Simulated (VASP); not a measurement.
# Valence levels at Γ in a compressed (110) GaAs layer, from deformation potentials of (001) and (111) cells

## Problem

A zinc-blende GaAs layer grown on a (110) plane and squeezed in that plane has three different principal directions. Its valence levels at Γ, each twofold, therefore mix all three p orbitals, whereas in (001) and (111) layers the heavy-hole level stays free of the orbital along the normal. The spacing of the levels governs how holes are shared among them. The orbital make-up of the top level governs the polarisation of light in transitions at Γ, since the conduction state there is s-like.

Let $\varepsilon_\parallel$ be the strain in the plane, $\varepsilon_\perp$ the strain along the normal, and $\delta=\varepsilon_\perp-\varepsilon_\parallel$. The unstrained crystal and the (110) layer are described by these computed or imposed values:

| quantity | symbol | value | unit | origin |
| --- | --- | --- | --- | --- |
| spin-orbit splitting of the unstrained crystal | $\Delta_0$ | 0.3184 | eV | computed [1] |
| strain along the normal [110] of the case to be predicted | $\varepsilon_\perp^*$ | 0.9020 | % | computed [2] |
| imposed in-plane strain of the case to be predicted | $\varepsilon_\parallel^*$ | −1.5 | % | imposed in the run |

[1] Computed: VASP 6.6.1, plane waves and PAW, TB-mBJ potential with spin-orbit coupling, on cells and atoms relaxed with LDA.

[2] Computed: VASP 6.6.1, plane waves and PAW, LDA, atoms relaxed at each strain.

Two further sets of cells were computed in the same way. In each row $v_2$ and $v_3$ are the depths of the second and third levels below the top one. For strain in the (001) plane:

Biaxial (001) rows: depth of the second and third valence levels at Γ below the top; δ = ε⊥ − ε∥ (computed: VASP 6.6.1, plane waves and PAW, TB-mBJ potential with spin-orbit coupling, on cells and atoms relaxed with LDA; strains from the relaxation):

| ε∥ (%) | ε⊥ (%) | δ (%) | v₂ (eV) | v₃ (eV) |
| --- | --- | --- | --- | --- |
| −1.0 | 0.905 | 1.905 | 0.0695 | 0.3715 |
| 1.0 | −0.924 | −1.924 | 0.0833 | 0.3703 |

For strain in the (111) plane:

Biaxial (111) rows: depth of the second and third valence levels at Γ below the top; δ = ε⊥ − ε∥ (computed: VASP 6.6.1, plane waves and PAW, TB-mBJ potential with spin-orbit coupling, on cells and atoms relaxed with LDA; strains from the relaxation):

| ε∥ (%) | ε⊥ (%) | δ (%) | v₂ (eV) | v₃ (eV) |
| --- | --- | --- | --- | --- |
| −1.0 | 0.472 | 1.472 | 0.0766 | 0.3790 |
| 1.0 | −0.466 | −1.466 | 0.0848 | 0.3703 |

(a) Derive the strain shifts of the p orbitals for layers with normals [001], [111] and [110].

(b) Add spin-orbit coupling and extract the shear deformation potentials $b$ and $d$ from the two sets.

(c) Predict the depths of the second and third levels in the (110) layer.

(d) Find which p orbital dominates the top level.

(e) Judge the prediction against a full calculation of the (110) layer.

## Strain shifts of the p orbitals

The start is the orbital Hamiltonian of Pikus and Bir, linear in strain. The part that moves all levels together is dropped. In cube axes its elements are

$$H_{zz}=2b\left[\varepsilon_{zz}-\tfrac12(\varepsilon_{xx}+\varepsilon_{yy})\right],\qquad H_{xy}=\sqrt3\,d\,\varepsilon_{xy},$$

and the others follow by cyclic exchange. A layer with unit normal $\mathbf n$ has the strain $\varepsilon_{ij}=\varepsilon_\parallel\delta_{ij}+\delta\,n_in_j$, where $\delta_{ij}$ is the unit matrix.

**Normal [001].** Only $\varepsilon_{zz}$ differs from the other diagonal strains. The orbital along the normal shifts by $\delta E=2b\delta$, and the two in the plane by $-\delta E/2$.

**Normal [111].** The diagonal terms vanish, and every off-diagonal element is $d\delta/\sqrt3$. The orbital along the normal shifts by $\delta E=2d\delta/\sqrt3$, and the two in the plane again by $-\delta E/2$.

**Normal [110].** Here $\varepsilon_{zz}=\varepsilon_\parallel$, $\varepsilon_{xx}=\varepsilon_{yy}=(\varepsilon_\perp+\varepsilon_\parallel)/2$ and $\varepsilon_{xy}=\delta/2$. Hence $H_{zz}=-b\delta$, $H_{xx}=H_{yy}=b\delta/2$ and $H_{xy}=\sqrt3\,d\delta/2$. The sum and difference of the x and y orbitals diagonalise the matrix:

$$E_{001}=-b\delta,\quad E_{110}=\tfrac12(b+\sqrt3d)\delta,\quad E_{1\bar10}=\tfrac12(b-\sqrt3d)\delta .$$

The three shifts sum to zero.

## Spin-orbit coupling and the heavy-hole level

Spin-orbit coupling is taken as $(\Delta_0/3)\,\mathbf L\cdot\boldsymbol\sigma$, with $\Delta_0$ unchanged by strain. Take right-handed axes 1, 2, 3 along the principal orbitals, with spin quantised along axis 3. The states $|1\uparrow\rangle$, $-i|2\uparrow\rangle$ and $-|3\downarrow\rangle$ couple only among themselves, and every coupling equals $-t$ with $t=\Delta_0/3$. Their time-reversed partners give an identical block, so each level is twofold:

$$H=\begin{pmatrix}E_1&-t&-t\\-t&E_2&-t\\-t&-t&E_3\end{pmatrix}.$$

For normals [001] and [111] the two in-plane orbitals are degenerate. Their combination $(1,-1,0)/\sqrt2$ does not couple to the third orbital. This is the heavy-hole level, and its height above the mean of the three levels is

$$h=\frac{\Delta_0}{3}-\frac{\delta E}{2}.$$

Subtracting the stretched row (t) from the compressed row (c) removes $\Delta_0$:

$$b=-\frac{h^{(c)}_{001}-h^{(t)}_{001}}{\delta^{(c)}-\delta^{(t)}},\qquad d=-\sqrt3\,\frac{h^{(c)}_{111}-h^{(t)}_{111}}{\delta^{(c)}-\delta^{(t)}} .$$

## Values of b and d

The mean level lies $(v_2+v_3)/3$ below the top. The heavy-hole level is the top one under compression and the second one under tension. For the (001) rows,

$$h^{(c)}_{001}=\frac{0.0695+0.3715}{3}=0.1470\ \text{eV},$$

$$h^{(t)}_{001}=\frac{0.0833+0.3703}{3}-0.0833=0.06790\ \text{eV}.$$

With the factor 100 converting strain from per cent,

$$b=-100\times\frac{0.1470-0.06790}{1.905+1.924}=-2.066\ \text{eV}.$$

For the (111) rows,

$$h^{(c)}_{111}=\frac{0.0766+0.3790}{3}=0.1519\ \text{eV},$$

$$h^{(t)}_{111}=\frac{0.0848+0.3703}{3}-0.0848=0.06690\ \text{eV},$$

$$d=-100\sqrt3\times\frac{0.1519-0.06690}{1.472+1.466}=-5.011\ \text{eV}.$$

## Orbital shifts in the (110) layer

The shear measure is $\delta^*=0.9020-(-1.500)=2.402\,\%$, so

$$E_{001}=2.066\times\frac{2.402}{100}=0.04963\ \text{eV},$$

$$E_{110}=\left(-2.066-5.011\sqrt3\right)\frac{2.402}{200}=-0.1291\ \text{eV},$$

$$E_{1\bar10}=\left(-2.066+5.011\sqrt3\right)\frac{2.402}{200}=0.07943\ \text{eV}.$$

In a crystal with $d=\sqrt3\,b$ the orbitals along [001] and $[1\bar10]$ would shift alike. Here $\sqrt3\,b$ is only about −3.6 eV, and the larger size of $d$ puts the $[1\bar10]$ orbital higher.

## The three levels

Expanding $\det(\lambda-H)=0$, with the shifts summing to zero, gives $\lambda^3+c_1\lambda-c_0=0$, where

$$c_1=E_1E_2+E_1E_3+E_2E_3-3t^2,$$

$$c_0=E_1E_2E_3-t^2(E_1+E_2+E_3)-2t^3 .$$

Put $\lambda=p\cos\theta$ with $p=2\sqrt{-c_1/3}$. Since $4\cos^3\theta-3\cos\theta=\cos3\theta$, the cubic becomes $\cos3\theta=4c_0/p^3$. Its roots are

$$\lambda_k=p\cos\left(\varphi-\frac{2\pi k}{3}\right),\qquad \varphi=\tfrac13\arccos\frac{4c_0}{p^3},\quad k=0,1,2,$$

in falling order. Without strain, $p=2t$ and $\varphi=\pi/3$ give $t,\,t,\,-2t$, which is the correct splitting $\Delta_0$.

The coupling is $t=0.3184/3=0.1061$ eV. The products of the shifts are

$$E_{001}E_{110}=-0.006407,\quad E_{001}E_{1\bar10}=0.003942,\quad E_{110}E_{1\bar10}=-0.01025\ \text{eV}^2,$$

so that

$$c_1=-0.006407+0.003942-0.01025-3(0.1061)^2=-0.04649\ \text{eV}^2 .$$

The rounded shifts sum to $-4.000\times10^{-5}$ eV, which is kept in $c_0$:

$$c_0=-5.089\times10^{-4}+4.503\times10^{-7}-2(0.1061)^3=-0.002897\ \text{eV}^3 .$$

Then

$$p=2\sqrt{\frac{0.04649}{3}}=0.2490\ \text{eV},$$

$$\varphi=\tfrac13\arccos\frac{4(-0.002897)}{0.2490^3}=0.8066\ \text{rad},$$

$$\lambda_0=0.2490\cos(0.8066)=0.1723\ \text{eV},$$

$$\lambda_1=0.2490\cos(0.8066-2\pi/3)=0.06953\ \text{eV},$$

$$\lambda_2=0.2490\cos(0.8066-4\pi/3)=-0.2418\ \text{eV}.$$

The depths below the top are

$$v_2^*=0.1723-0.06953=0.103\ \text{eV},\qquad v_3^*=0.1723+0.2418=0.4141\ \text{eV}.$$

## Orbital make-up of the top level

Let $a_i$ be the components of the eigenvector and $S$ their sum. Each row of the eigenvalue equation reads $(\lambda_0-E_i-t)\,a_i=-tS$. The share of orbital $i$ is therefore proportional to $1/(\lambda_0-E_i-t)^2$. The brackets are roughly 0.017 eV for [001], 0.20 eV for [110] and −0.013 eV for $[1\bar10]$.

Shares of the three p orbitals in the top level (squared components of the eigenvector, each proportional to 1/(λ₀ − E_i − t)²) (arithmetic):

| orbital | share |
| --- | --- |
| [001] | 0.39 |
| [110] | 0.00 |
| [1−10] | 0.60 |

The small brackets magnify rounding: the four-figure levels printed above give 0.61 for $[1\bar10]$. The orbital along $[1\bar10]$ dominates, but the level is a mixture, because the two upper orbitals lie only 0.02980 eV apart while the coupling between them is 0.1061 eV. The orbital along the normal is almost absent.

| step | symbol | value | unit |
| --- | --- | --- | --- |
| heavy-hole level above the mean of the three levels, compressed (001) row (it is the top level) | $h^{(c)}_{001}$ | 0.1470 | eV |
| the same, stretched (001) row (it is the second level) | $h^{(t)}_{001}$ | 0.06790 | eV |
| shear deformation potential b | $b$ | −2.066 | eV |
| heavy-hole level above the mean of the three levels, compressed (111) row (it is the top level) | $h^{(c)}_{111}$ | 0.1519 | eV |
| the same, stretched (111) row (it is the second level) | $h^{(t)}_{111}$ | 0.06690 | eV |
| shear deformation potential d | $d$ | −5.011 | eV |
| shear measure of the (110) layer | $\delta^*$ | 2.402 | % |
| shift of the p orbital along [001] | $E_{001}$ | 0.04963 | eV |
| shift of the p orbital along the normal [110] | $E_{110}$ | −0.1291 | eV |
| shift of the p orbital along [1−10] | $E_{1\bar10}$ | 0.07943 | eV |
| size of the spin-orbit coupling; the matrix element between any two of the three orbitals is −t | $t$ | 0.1061 | eV |
| coefficient of λ in the secular cubic | $c_1$ | −0.04649 | eV² |
| constant term of the cubic, the determinant | $c_0$ | −0.002897 | eV³ |
| amplitude of the trigonometric solution (the three shifts sum to zero) | $p$ | 0.2490 | eV |
| angle | $\varphi$ | 0.8066 | rad |
| top level, from the mean | $\lambda_0$ | 0.1723 | eV |
| second level, from the mean | $\lambda_1$ | 0.06953 | eV |
| third level, from the mean | $\lambda_2$ | −0.2418 | eV |
| depth of the second level | $v_2^*$ | 0.103 | eV |
| depth of the third level | $v_3^*$ | 0.4141 | eV |

## Comparison with the full calculation

| quantity | this estimate | held against | unit | estimate less reference |
| --- | --- | --- | --- | --- |
| depth of the second valence level | 0.103 | 0.106 (a) | eV | −0.0030 (−2.8 %) |
| depth of the third valence level | 0.4141 | 0.4163 (a) | eV | −0.0022 (−0.5 %) |

(a) Full calculation of the (110) layer, as in [1].

The reference is a calculation of the (110) layer itself with the same potential, spin-orbit treatment and LDA-relaxed cells. Only the two strains of that layer entered the prediction. The comparison therefore tests the tensor form and the linearity in strain together, at a single compressed strain; it does not test $b$ and $d$ against measurement, nor the orbital shares. The (110) series also holds other compressed layers and stretched ones. They are left out here, so the comparison says nothing about a (110) layer under tension.

Both depths come out too small, by 3.0 and 2.2 meV, which is under one per cent of the total spread. The source rows show departures from linearity of this size in the height of the heavy-hole level, but larger ones in most of the depths. In the linear model the two heavy-hole heights of a set should add up to almost exactly $2t$. They add up to 0.2149 eV for (001) and 0.2188 eV for (111), which is more than $2t$ by about 2.7 and 6.6 meV. Shared between the two rows of each set, this means that terms even in strain raise the heavy-hole level against the mean by roughly 1 to 3 meV at 1 % strain. In the (110) layer the two misses together mean that the predicted top level is about 2 meV too low against the mean, an error of the same sign and order. That these terms cause the miss is argued, not shown, because second-order terms have a tensor form of their own and cannot simply be carried over to (110).

The depths can be checked by putting $b$, $d$ and $t$ back into the linear model for the source rows. Besides the heavy-hole level at $h$, it has two levels at $-h/2\pm r$, with $r^2=\tfrac14\left(t+\tfrac32\delta E\right)^2+2t^2$. Both depths then come out too large in the stretched rows and too small in the compressed ones. In both stretched rows and in the compressed (111) row, each depth is missed by more than the 3.0 meV found above, although the in-plane strain is only 1 %. The stretched (111) row is by far the worst. The close agreement for the compressed (110) layer is therefore no measure of the error for other normals or for tension.

A change of $\Delta_0$ with volume is also neglected. It would not cancel between compressed and stretched rows, and would pass into $b$ and $d$.

## Range of validity

- **Strain.** For a (110) layer the formula is tested only under compression, at 1.5 %, where it misses the depths by 3.0 and 2.2 meV. These misses are no error bound for other cases: most of the depths in the source rows are missed by more at 1 %, and the worst case is a stretched layer. A (110) layer under tension needs a comparison of its own. At larger strain, second-order terms, which grow as the square of the strain, and strain-induced mixing with other bands call for a full calculation. A layer thick enough to form dislocations loses the assumed strain.
- **Coupling.** The cubic holds for any ratio of strain shift to $\Delta_0$, as long as both are small against the distance to other bands.
- **Size and doping.** The levels are those at Γ in a uniform, weakly doped layer. In layers a few nanometres thick confinement adds comparable splittings, and at heavy doping holes occupy states away from Γ. Both need a strained k·p or full band calculation, with carrier interactions added at high density.
- **Temperature.** The lattice is static. At finite temperature, thermal expansion and phonons alter the strains, $\Delta_0$, $b$ and $d$, and values for that temperature must replace those used here.

Wall times in the study that this comes from, which may hold more runs than are used here (VASP, GaAs, 2 atoms, cutoff 450 eV), on shared hosts:

| run | level | k-mesh | hardware | runs | wall time |
| --- | --- | --- | --- | --- | --- |
| cell relaxation | LDA | 9×9×9 | 8 MPI ranks of Intel Xeon 6975P-C (Granite Rapids) | 4 | 2.4 to 4.2 s each |
| relaxation of atoms | LDA | 9×9×9 | 2 MPI ranks of Intel Xeon 6975P-C (Granite Rapids) | 33 | 4.6 to 35 s each |
| SCF and bands | TB-mBJ, spin-orbit | 7×7×7 | 2 MPI ranks of Intel Xeon 6975P-C (Granite Rapids) | 18 | 88 s to 6.1 min each |
| SCF and bands | r2SCAN, spin-orbit | 7×7×7 | 2 MPI ranks of Intel Xeon 6975P-C (Granite Rapids) | 18 | 2.5 to 9.8 min each |
| cell relaxation | LDA | 9×9×9 | 8 MPI ranks of AMD EPYC 7R43 (Zen 3) | 2 | 5.2 to 9.2 s each |
| relaxation of atoms | LDA | 9×9×9 | 2 MPI ranks of AMD EPYC 7R43 (Zen 3) | 21 | 15 to 41 s each |
| SCF and bands | TB-mBJ, spin-orbit | 7×7×7 | 2 MPI ranks of AMD EPYC 7R43 (Zen 3) | 9 | 5.7 to 8.5 min each |
| SCF and bands | r2SCAN, spin-orbit | 7×7×7 | 2 MPI ranks of AMD EPYC 7R43 (Zen 3) | 9 | 7 to 14 min each |
